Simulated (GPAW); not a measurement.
# Core-hole calculation of the O K edge in K3ClO (Pm), part 2 of 3

What does one-electron theory with a core hole give for the O K edge of K3ClO (Pm)?

GPAW 26.7.0; X-ray absorption from dipole matrix elements to empty bands, plane-wave PAW LDA.

So far. Step 2 (The field without a hole): The mesh shows a gap of 0.86 eV, so the hole is first treated in a charged cell, without the excited electron. Step 3 (Spectrum without a core hole, O atom 5): Main maxima below 24 eV (height): 3.5 eV (1.21), 5.8 eV (1.70), 8.4 eV (2.49), 13.1 eV (1.11) and 22.7 eV (1.13). A K edge sees empty p states on the absorber.

## (5) Spectrum with FCH, O atom 5

The holes are 7.2 Å apart. In GPAW the data set carries the hole's charge, so charge=0 means a charged cell and charge=-1 a neutral one. The excited electron is left out and a uniform background balances the charge. After the field has converged, empty bands are computed with the density fixed and the dipole matrix elements are summed.

Input file xas.py:

```python
import numpy as np
from ase import Atoms
from ase.parallel import parprint, paropen
from gpaw import GPAW, PW, FermiDirac, Mixer, MixerDif, setup_paths
from gpaw.test import gen
setup_paths.insert(0, '.')
gen('O', name='fch1s', xcname='LDA', corehole=(1, 0, 1), write_xml=True)
from gpaw.mpi import world
world.barrier()

atoms = Atoms('K6Cl2O2',
    cell=[[5.10299038, 0, 5.14652504],
     [-5.14394718, 5.13676547, 0],
     [-5.14394718, -5.13676547, 0]],
    scaled_positions=[[0.02905632, 0.75652316, 0.75652316],
     [0.02905632, 0.25652316, 0.25652316],
     [0.96900341, 0.73301376, 0.23301376],
     [0.96900341, 0.23301376, 0.73301376],
     [0.50022143, 0.22965659, 0.22965659],
     [0.50022143, 0.7296566, 0.7296566],
     [0.5016102, 0.25161654, 0.75161654],
     [0.5016102, 0.75161654, 0.25161654],
     [0.00010864, 0.99303895, 0.99303895],
     [0.00010864, 0.49303895, 0.49303895]],
    pbc=True)
atoms.calc = calc = GPAW(legacy_gpaw=True, mode=PW(500), xc='LDA', setups={8: 'fch1s'},
    kpts={'size': (4, 3, 3), 'gamma': True}, occupations=FermiDirac(0.02),
    charge=0, mixer=Mixer(0.1, 5, 50), maxiter=150,
    convergence={'density': 0.0001}, txt='scf.txt')
energy = atoms.get_potential_energy() + calc.get_reference_energy()
ef = calc.get_fermi_level()
out = dict(energy=energy, fermi=ef, forces=atoms.get_forces().tolist())
parprint(f'all-electron energy {energy:.4f} eV, Fermi level {ef:.4f} eV')
ev = np.array([[calc.get_eigenvalues(k, s) for k in range(len(calc.get_ibz_k_points()))] for s in range(calc.get_number_of_spins())])
out['homo'], out['lumo'], out['counts'] = ev[ev < ef].max(), ev[ev > ef].min(), sorted(set((ev < ef).sum((0, 2)).tolist()))
out['filled'] = (ev[:, 0] < ef).sum(1).tolist()

from ase.units import Ha
from gpaw.xas import dipole_matrix_elements
nb = int(calc.get_number_of_electrons() / 2) + 164
top, nb = nb, nb + 8 + nb // 12
nscf = calc.fixed_density(kpts={'size': (5, 4, 4), 'gamma': True}, nbands=nb,
    convergence={'bands': top, 'eigenstates': 1e-5}, maxiter=60, txt='nscf.txt')
cell = atoms.cell.array
ops = [cell.T @ U.T @ np.linalg.inv(cell.T) for U in nscf.wfs.kd.symmetry.op_scc]
filled = [40]  # bands filled in the ground state, by spin
E = np.arange(-6, 34, 0.1)
fwhm = np.interp(E, [4, 25], [0.9, 3.5])
Y, X, zero, highest = 0, 0, 1e9, 1e9
for spin in range(nscf.get_number_of_spins()):
    wfs = nscf.wfs
    A = dipole_matrix_elements(wfs.setups[8])
    eps = np.zeros((wfs.kd.nibzkpts, nb))
    d = np.zeros((3, A.shape[1], wfs.kd.nibzkpts, nb), complex)
    for kpt in wfs.kpt_u:
        if kpt.s == spin and 8 in kpt.P_ani:
            eps[kpt.k] = kpt.eps_n * Ha
            d[:, :, kpt.k] = (kpt.weight * wfs.nspins / 2) ** 0.5 * np.inner(A, kpt.P_ani[8])
    world.sum(eps)
    world.sum(d)
    T = np.einsum('amkn,bmkn->abkn', d, d.conj()).real
    T = sum(np.einsum('ai,ijkn,bj->abkn', R, T, R) for R in ops) / len(ops)
    empty = np.ones_like(eps, bool) & (np.arange(nb) >= filled[spin])
    zero, highest = min(zero, eps[empty].min()), min(highest, eps[:, top - 1].min())
    lines = [(eps, T, empty)] if spin == 0 else lines + [(eps, T, empty)]
for eps, T, empty in lines:
    f = np.einsum('aakn->akn', T).reshape(3, -1)
    x = eps.ravel() - zero
    w = np.interp(x, E, fwhm) / 2.35482
    g = np.exp(-0.5 * ((E[:, None] - x) / w) ** 2) / (w * (2 * np.pi) ** 0.5)
    Y = Y + (f * empty.ravel()) @ g.T
    X = X + (f * ~empty.ravel()) @ g.T
out.update(E=E.round(2).tolist(), xas=Y.tolist(), xes=X.tolist(), zero=zero, valid=highest - zero, nk=len(eps), nb=nb)
for i in range(0, len(E), 10):
    parprint(f'{E[i]:7.2f}', *(f'{v:10.3e}' for v in Y[:, i]))
import json
with paropen('out.json', 'w') as f:
    json.dump(out, f)
```

On the command line:

```bash
$ OMP_NUM_THREADS=1 mpirun -n 4 gpaw python xas.py
```

Numbers of over 12 decimals in the logs are rounded to 6 here.

Output:

```text
Input parameters:
  convergence: {density: 0.0001}
  kpts: {gamma: True,
         size: (4, 3, 3)}
  maxiter: 150
  mixer: {backend: pulay,
          beta: 0.1,
          method: separate,
          nmaxold: 5,
          weight: 50}
  mode: {ecut: 500.0,
         name: pw}
  occupations: {fixmagmom: False,
                name: fermi-dirac,
                width: 0.02}
  setups: {8: fch1s}

Initialize ...

[... PAW data sets ...]

Reference energy: -126587.428590  # eV

Spin-paired calculation

[... convergence settings ...]
Symmetries present (total): 2
  [... symmetry matrices ...]

36 k-points: 4 x 3 x 3 Monkhorst-Pack grid + [1/8,0.000000,0.000000]
14 k-points in the irreducible part of the Brillouin zone
       k-points in crystal coordinates                weights
   0:     0.00000000    0.00000000    0.00000000          1/36
   1:     0.00000000    0.33333333   -0.33333333          2/36
   2:     0.00000000    0.33333333    0.00000000          4/36
   3:     0.00000000    0.33333333    0.33333333          2/36
   4:     0.25000000   -0.33333333   -0.33333333          2/36
   5:     0.25000000    0.00000000   -0.33333333          4/36
   6:     0.25000000    0.00000000    0.00000000          2/36
   7:     0.25000000    0.33333333   -0.33333333          4/36
   8:     0.25000000    0.33333333    0.00000000          4/36
   9:     0.25000000    0.33333333    0.33333333          2/36
          ...
  13:     0.50000000    0.33333333    0.33333333          2/36

Wave functions: Plane wave expansion
  Cutoff energy: 500.000 eV
  Number of coefficients (min, max): 6867, 6932
  Pulay-stress correction: 0.000000 eV/Ang^3 (de/decut=0.000000)
  Using FFTW library
  Wavefunction extrapolation:
    Improved wavefunction reuse through dual PAW basis

Occupation numbers: Fermi-Dirac:
  width: 0.0200  # eV

Eigensolver
   Davidson(niter=2)

Densities:
  Coarse grid: 40*40*40 grid
  Fine grid: 80*80*80 grid
  Total Charge: 1.000000

Density mixing:
  Method: separate
  Backend: pulay
  Linear mixing parameter: 0.1
  old densities: 5
  Width of damping distribution: 1.1
  Damping of long wavelength oscillations: 50

[... Hamiltonian set-up ...]
Number of atoms: 10
Number of atomic orbitals: 46
Number of bands in calculation: 46
Number of valence electrons: 80
Bands to converge: occupied

... initialized

Initializing position-dependent things.

Density initialized from atomic densities
Creating initial wave functions:
  46 bands from LCAO basis set

                                   K

                             Cl K
                      K           K

                          Cl
               K            K
         O           O

Atomic positions and initial magnetic moments

Positions:
   0 K     -7.634756   -0.000000    0.149539    ( 0.0000,  0.0000,  0.0000)
   1 K     -2.490809   -0.000000    0.149539    ( 0.0000,  0.0000,  0.0000)
   2 K     -0.024379    2.568383    4.987000    ( 0.0000,  0.0000,  0.0000)
   3 K     -0.024379   -2.568383    4.987000    ( 0.0000,  0.0000,  0.0000)
   4 K      0.189942    0.000000    2.574402    ( 0.0000,  0.0000,  0.0000)
   5 K     -4.954005   -0.000000    2.574402    ( 0.0000,  0.0000,  0.0000)
   6 Cl    -2.600866   -2.568383    2.581549    ( 0.0000,  0.0000,  0.0000)
   7 Cl    -2.600866    2.568383    2.581549    ( 0.0000,  0.0000,  0.0000)
   8 O    -10.215725   -0.000000    0.000559    ( 0.0000,  0.0000,  0.0000)
   9 O     -5.071778    0.000000    0.000559    ( 0.0000,  0.0000,  0.0000)

Unit cell:
           periodic     x           y           z      points  spacing
  1. axis:    yes    5.102990    0.000000    5.146525    40     0.1287
  2. axis:    yes   -5.143947    5.136765    0.000000    40     0.1488
  3. axis:    yes   -5.143947   -5.136765    0.000000    40     0.1488

  Lengths:   7.247567   7.269563   7.269563
  Angles:   89.919951 119.882269 119.882269

Effective grid spacing dv^(1/3) = 0.1620

iter:   1   -80.174251
iter:   2   -72.611285   -1.09  -1.09
iter:   3   -62.556271   -0.50  -1.16
iter:   4   -62.586083   -1.35  -1.34
iter:   5   -61.062593   -1.25  -1.42
iter:   6   -61.199084   -1.44  -1.61
iter:   7   -60.800745   -2.17  -1.66
iter:   8   -60.774626   -2.00  -2.16
iter:   9   -60.768660c  -2.52  -2.29
iter:  10   -60.756309c  -3.22  -2.58
iter:  11   -60.755289c  -3.69  -2.95
iter:  12   -60.755850c  -4.22  -3.03
iter:  13   -60.755130c  -4.32  -3.17
iter:  14   -60.755380c  -4.37  -3.50
iter:  15   -60.755243c  -5.69  -3.42
[...]
iter:  20   -60.755118c  -6.36  -3.56
iter:  21   -60.755123c  -5.81  -3.63
iter:  22   -60.755103c  -5.89  -3.83
iter:  23   -60.755104c  -6.31  -4.35c
iter:  24   -60.755101c  -6.66  -4.36c
iter:  25   -60.755101c  -7.91c -4.79c

Converged after 25 iterations.

Dipole moment: (-2.869414, -0.000000, 0.419894) |e|*Ang

Energy contributions relative to reference atoms: (reference = -126587.428590)

Kinetic:         -6.059450
Potential:       -4.425191
External:        +0.000000
XC:             -46.374350
Entropy (-ST):   -0.000000
Local:           -3.896111
SIC:             +0.000000
--------------------------
Free energy:    -60.755101
Extrapolated:   -60.755101

Showing only first 2 kpts
 Kpt  Band  Eigenvalues  Occupancy
  0    38      2.32180    2.00000
  0    39      2.32239    2.00000
  0    40      3.65967    0.00000
  0    41      5.77354    0.00000

  1    38      2.34519    2.00000
  1    39      2.34670    2.00000
  1    40      4.70542    0.00000
[...]
Fermi level: 3.24082

Gap: 1.301 eV
Transition (v -> c):
  (s=0, k=10, n=39, [0.50, 0.00, 0.00]) -> (s=0, k=0, n=40, [0.00, 0.00, 0.00])
Direct/indirect transitions are different
Direct gap: 1.337 eV
Transition at: (s=0, k=0, n=39, [0.00, 0.00, 0.00])

Forces in eV/Ang:
  0 K     0.42497    0.00000   -0.02640
  1 K    -0.42568    0.00000   -0.02148
  2 K     0.02201   -0.42533    0.02474
  3 K     0.02201    0.42533    0.02474
  4 K    -0.01050    0.00000    0.41859
  5 K    -0.00240    0.00000   -0.42859
  6 Cl   -0.02920   -0.00465    0.00566
  7 Cl   -0.02920    0.00465    0.00566
  8 O     0.00643    0.00000   -0.00037
  9 O     0.02201    0.00000   -0.00242
Scalar-relativistic atomic LDA calculation for O (Oxygen, Z=8)
Core hole in 1s state (1s occupation: 1.0)
300 radial gridpoints.
|------------------------------------------------|
|------------------------------------------------|
[... the atom generator's iteration count ...]

Energy contributions:
-------------------------
Kinetic:      +54.046737
XC:            -5.876031
Potential:   -102.458324
-------------------------
Total:        -54.287618

state      eigenvalue         ekin         rmax
-----------------------------------------------
1s^1.0 :   -21.731873    30.611423        0.127
2s^2.0 :    -1.594915     4.066245        0.801
2p^4.0 :    -1.067100     3.825706        0.682
-----------------------------------------------
(units: Bohr and Hartree)

Generating PAW setup
Kinetic energy of the core from tauc = 30.636371
Cutoffs:
rc(s)=1.300
rc(p)=1.130
rc(d)=1.170
rc(vbar)=1.300
rc(comp)=1.260
rc(nct)=1.300

Kinetic energy of the core states: 30.611423
Charge: 1.0
Core electrons: 1.0
Valence electrons: 6.0
Pseudo-core charge: 0.000198
Shape function alpha=6.299
Pseudo-electron charge 5.280306
state    eigenvalue         norm
--------------------------------
2s(2) :    -1.594915     1.065643
*s    :    -0.594915
2p(4) :    -1.067100     0.787205
*p    :    -0.067100
*d    :     0.000000
--------------------------------

Diagonalizing with gridspacing h=0.050

state   all-electron     PAW
-------------------------------
2s:      -1.594915    -1.596334
2p:      -1.067100    -1.073375
*d:                   -0.060686
*f:                   -0.013559
-------------------------------
all-electron energy -126648.1837 eV, Fermi level 3.2408 eV
[...]
31.00  5.430e-05  5.434e-05  5.399e-05
  32.00  5.325e-05  5.300e-05  5.291e-05
  33.00  5.228e-05  5.186e-05  5.197e-05
```

It took 5.2 min on 4 MPI ranks of Arm Neoverse V2, shared host; peak memory 0.62 GiB.

The O K spectrum, O atom 5, full core hole (charged cell) (energy from the lowest empty level; intensity scaled to a mean of 1 over the first 20 eV):

| E (eV) | intensity |
| --- | --- |
| -2.0 | 0.00 |
| -1.5 | 0.00 |
| -1.0 | 0.00 |
| -0.5 | 0.00 |
| 0.0 | 0.01 |
| 0.5 | 0.04 |
| 1.0 | 0.11 |
| 1.5 | 0.20 |
| 2.0 | 0.33 |
| 2.5 | 0.70 |
| 3.0 | 1.18 |
| 3.5 | 1.24 |
| 4.0 | 1.30 |
| 4.5 | 1.22 |
| 5.0 | 1.37 |
| 5.5 | 1.64 |
| 6.0 | 1.32 |
| 6.5 | 1.10 |
| 7.0 | 1.57 |
| 7.5 | 2.36 |
| 8.0 | 2.44 |
| 8.5 | 1.73 |
| 9.0 | 1.15 |
| 9.5 | 1.01 |
| 10.0 | 1.00 |
| 10.5 | 0.91 |
| 11.0 | 0.84 |
| 11.5 | 0.90 |
| 12.0 | 1.01 |
| 12.5 | 1.08 |
| 13.0 | 1.07 |
| 13.5 | 1.01 |
| 14.0 | 0.92 |
| 14.5 | 0.80 |
| 15.0 | 0.70 |
| 15.5 | 0.66 |
| 16.0 | 0.68 |
| 16.5 | 0.73 |
| 17.0 | 0.78 |
| 17.5 | 0.81 |
| 18.0 | 0.83 |
| 18.5 | 0.84 |
| 19.0 | 0.88 |
| 19.5 | 0.94 |
| 20.0 | 1.03 |
| 20.5 | 1.15 |
| 21.0 | 1.26 |
| 21.5 | 1.34 |
| 22.0 | 1.37 |
| 22.5 | 1.33 |
| 23.0 | 1.25 |
| 23.5 | 1.13 |
| 24.0 | 1.02 |
| 24.5 | 0.93 |
| 25.0 | 0.88 |
| 25.5 | 0.87 |
| 26.0 | 0.88 |
| 26.5 | 0.92 |
| 27.0 | 0.95 |
| 27.5 | 0.98 |
| 28.0 | 1.01 |
| 28.5 | 1.02 |
| 29.0 | 1.02 |
| 29.5 | 1.01 |
| 30.0 | 1.00 |
| 30.5 | 0.99 |

Main maxima below 24 eV (height): 4.1 eV (1.31), 5.5 eV (1.64), 7.8 eV (2.53), 12.7 eV (1.09) and 22.0 eV (1.37). 

The hole costs E(hole) − E(ground) = 527.94 eV, and the lowest empty level of the hole cell on the spectrum's mesh lies at 3.66 eV, which puts the zero at 531.60 eV. One term is added: -8.83 eV, since the hole is spin-paired here and a spin-polarised one costs that much less in the free atom (computed apart). The photon energy is then 522.77 eV. The functional and the charged cell's background leave an error in such absolute values: in the free atom LDA prices this hole 4.1 eV below PBE (computed apart), and PBE is itself good to a few eV.

## (6) Excitation energy, O atom 5

With the excited electron kept in the cell the system stays neutral, and the energy difference is an excitation energy by itself. In a small cell that electron takes up a good share of the lowest empty band, or all of one, which shifts the value from the true onset.

Changed against the first core-hole run: core hole to XCH, with the smearing that suits a partly filled band.

Input file scf.py:

```python
import numpy as np
from ase import Atoms
from ase.parallel import parprint, paropen
from gpaw import GPAW, PW, FermiDirac, Mixer, MixerDif, setup_paths
from gpaw.test import gen
setup_paths.insert(0, '.')
gen('O', name='fch1s', xcname='LDA', corehole=(1, 0, 1), write_xml=True)
from gpaw.mpi import world
world.barrier()

atoms = Atoms('K6Cl2O2',
    cell=[[5.10299038, 0, 5.14652504],
     [-5.14394718, 5.13676547, 0],
     [-5.14394718, -5.13676547, 0]],
    scaled_positions=[[0.02905632, 0.75652316, 0.75652316],
     [0.02905632, 0.25652316, 0.25652316],
     [0.96900341, 0.73301376, 0.23301376],
     [0.96900341, 0.23301376, 0.73301376],
     [0.50022143, 0.22965659, 0.22965659],
     [0.50022143, 0.7296566, 0.7296566],
     [0.5016102, 0.25161654, 0.75161654],
     [0.5016102, 0.75161654, 0.25161654],
     [0.00010864, 0.99303895, 0.99303895],
     [0.00010864, 0.49303895, 0.49303895]],
    pbc=True)
atoms.calc = calc = GPAW(legacy_gpaw=True, mode=PW(500), xc='LDA', setups={8: 'fch1s'},
    kpts={'size': (4, 3, 3), 'gamma': True}, occupations=FermiDirac(0.04),
    charge=-1, mixer=Mixer(0.1, 5, 50), maxiter=150,
    convergence={'density': 0.0001}, txt='scf.txt')
energy = atoms.get_potential_energy() + calc.get_reference_energy()
ef = calc.get_fermi_level()
out = dict(energy=energy, fermi=ef, forces=atoms.get_forces().tolist())
parprint(f'all-electron energy {energy:.4f} eV, Fermi level {ef:.4f} eV')
ev = np.array([[calc.get_eigenvalues(k, s) for k in range(len(calc.get_ibz_k_points()))] for s in range(calc.get_number_of_spins())])
out['homo'], out['lumo'], out['counts'] = ev[ev < ef].max(), ev[ev > ef].min(), sorted(set((ev < ef).sum((0, 2)).tolist()))
out['filled'] = (ev[:, 0] < ef).sum(1).tolist()
import json
with paropen('out.json', 'w') as f:
    json.dump(out, f)
```

On the command line:

```bash
$ OMP_NUM_THREADS=1 mpirun -n 4 gpaw python scf.py
```

Output:

```text
Input parameters:
  charge: -1
  convergence: {density: 0.0001}
  kpts: {gamma: True,
         size: (4, 3, 3)}
  maxiter: 150
  mixer: {backend: pulay,
          beta: 0.1,
          method: separate,
          nmaxold: 5,
          weight: 50}
  mode: {ecut: 500.0,
         name: pw}
  occupations: {fixmagmom: False,
                name: fermi-dirac,
                width: 0.04}
  setups: {8: fch1s}

Initialize ...

[...]
2s(2) :    -1.594915     1.065643
*s    :    -0.594915
2p(4) :    -1.067100     0.787205
*p    :    -0.067100
*d    :     0.000000
--------------------------------

Diagonalizing with gridspacing h=0.050

state   all-electron     PAW
-------------------------------
2s:      -1.594915    -1.596334
2p:      -1.067100    -1.073375
*d:                   -0.060686
*f:                   -0.013559
-------------------------------
all-electron energy -126643.7669 eV, Fermi level 4.8690 eV
[key lines of the parts left out:]
Converged after 19 iterations.
Dipole moment: (-2.845380, -0.000000, 0.423338) |e|*Ang
Free energy:    -56.341861
Fermi level: 4.86904
```

Elapsed: 36 s, on 4 MPI ranks; peak memory 0.3 GiB.

The total-energy difference is 532.36 eV. With the free-atom term of -8.83 eV for this edge, the photon energy is 523.53 eV.

## (7) Cell without a hole, the energy reference

The cell and mesh change for the next run, so it gets a reference energy of its own.

Input file scf.py:

```python
import numpy as np
from ase import Atoms
from ase.parallel import parprint, paropen
from gpaw import GPAW, PW, FermiDirac, Mixer, MixerDif, setup_paths
from gpaw.test import gen
setup_paths.insert(0, '.')
gen('O', name='nch1s', xcname='LDA', corehole=(1, 0, 0), write_xml=True)
from gpaw.mpi import world
world.barrier()

atoms = Atoms('K3ClO',
    cell=[[0, -5.13676547, 0],
     [-5.14394718, 0, 0],
     [0.0409568, 0, -5.14652504]],
    scaled_positions=[[0, 0.48399, 0.97094368],
     [0.5, 0.99702411, 0.03099659],
     [0, 0.95909176, 0.49977857],
     [0.5, 0.50162288, 0.4983898],
     [0, 0.98596925, 0.99989136]],
    pbc=True)
atoms.calc = calc = GPAW(legacy_gpaw=True, mode=PW(500), xc='LDA', setups={4: 'nch1s'},
    kpts={'size': (4, 4, 4), 'gamma': True}, occupations=FermiDirac(0.02),
    charge=0, mixer=Mixer(0.1, 5, 50), maxiter=150,
    convergence={'density': 0.0001}, txt='scf.txt')
energy = atoms.get_potential_energy() + calc.get_reference_energy()
ef = calc.get_fermi_level()
out = dict(energy=energy, fermi=ef, forces=atoms.get_forces().tolist())
parprint(f'all-electron energy {energy:.4f} eV, Fermi level {ef:.4f} eV')
ev = np.array([[calc.get_eigenvalues(k, s) for k in range(len(calc.get_ibz_k_points()))] for s in range(calc.get_number_of_spins())])
out['homo'], out['lumo'], out['counts'] = ev[ev < ef].max(), ev[ev > ef].min(), sorted(set((ev < ef).sum((0, 2)).tolist()))
out['filled'] = (ev[:, 0] < ef).sum(1).tolist()
import json
with paropen('out.json', 'w') as f:
    json.dump(out, f)
```

Output:

```text
Input parameters:
  convergence: {density: 0.0001}
  kpts: {gamma: True,
         size: (4, 4, 4)}
  maxiter: 150
  mixer: {backend: pulay,
          beta: 0.1,
          method: separate,
          nmaxold: 5,
          weight: 50}
  mode: {ecut: 500.0,
         name: pw}
  occupations: {fixmagmom: False,
                name: fermi-dirac,
                width: 0.02}
  setups: {4: nch1s}

Initialize ...

[...]
--------------------------------
2s(2) :    -0.872866     1.079797
*s    :     0.127134
2p(4) :    -0.337925     0.876472
*p    :     0.662075
*d    :     0.000000
--------------------------------

Diagonalizing with gridspacing h=0.050

state   all-electron     PAW
-------------------------------
2s:      -0.872866    -0.873954
2p:      -0.337925    -0.341740
*d:                    0.050276
*f:                    0.077289
-------------------------------
all-electron energy -63588.0632 eV, Fermi level 3.1123 eV
[key lines of the parts left out:]
Converged after 20 iterations.
Dipole moment: (-9.604694, -0.000000, 0.210984) |e|*Ang
Free energy:    -19.015529
Fermi level: 3.11233
```

Wall time 15 s (4 MPI ranks); peak memory 0.2 GiB.

Reference energy: -63588.063 eV with the cores included.

(Continued in part 3 of 3.)

[Banner, clock and machine lines of the logs are left out without a mark of their own.]

[Logs are printed without paths, hosts, clocks, repeated set-up lines and the standing remarks that a program may print on its own settings, such as how far it seeks lower states.]

[Hosts, paths, dates, database ids (printed as entryN), source tags and the programs' standing remarks are cut or masked in the printed files.]

[Lists of maxima count a maximum above −3 eV only where it reaches 4 % of the highest in the window and stands out from its surroundings by 2 % of it (1.5 % where it reaches 55 %); shoulders and weaker maxima are passed over, and of the rest the first, up to two pre-edge ones and the few strongest are named.]
